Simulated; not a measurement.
Records of electronic-structure calculations.

```
! title: linear Ba chain under tension and compression
! method: DFT PBE, plane waves, PAW; relaxation of a chain's period (and 2 further levels or steps)
! program: unnamed code
! settings of one run: cutoff 420 eV, 1×1×21 k-mesh, Fermi-Dirac occupations, smearing width 0.05 eV, collinear spin, starting moments 0.5 μB
! cost: 11 runs, 18 min in all on 4 threads of Intel Xeon Platinum 8488C (Sapphire Rapids), shared host (the runs of this entry)
! notes: The run is spin-polarised, with a total moment of 0.78 μB a cell (absolute 0.79). Values taken over the cell’s volume include its vacuum. Spin-orbit coupling is left out. Spin-orbit coupling is left out, which matters for the bands of heavy atoms. No search over magnetic orders was made; another may lie lower. For the perfect chain only parallel moments were started; its antiparallel and spiral orders were not tested. The lead’s cell of one atom keeps the chain straight and evenly spaced; a zigzag or dimerised form may lie lower.
! relaxed cell length: 4.113 Å
! conductance at period × 0.88: 2.41 G₀
! conductance at period × 1.0: 2.00 G₀
! conductance at period × 1.13: 1.95 G₀
! conductance at period × 1.3: 0.0161 G₀
! absolute moment at period × 0.88: 1.05 μB
! absolute moment at period × 1.0: 0.806 μB
! absolute moment at period × 1.3: 0 μB
CELL_PARAMETERS angstrom
12.00000 0.00000 0.00000
0.00000 12.00000 0.00000
0.00000 0.00000 4.11300
ATOMIC_POSITIONS crystal
Ba 0.50000 0.50000 0.00000
```

[Logs are printed without paths, hosts, clocks, repeated set-up lines and the standing remarks that a program may print on its own settings, such as how far it seeks lower states.]

[Hosts, paths, dates, database ids (printed as entryN), source tags and the programs' standing remarks are cut or masked in the printed files.]
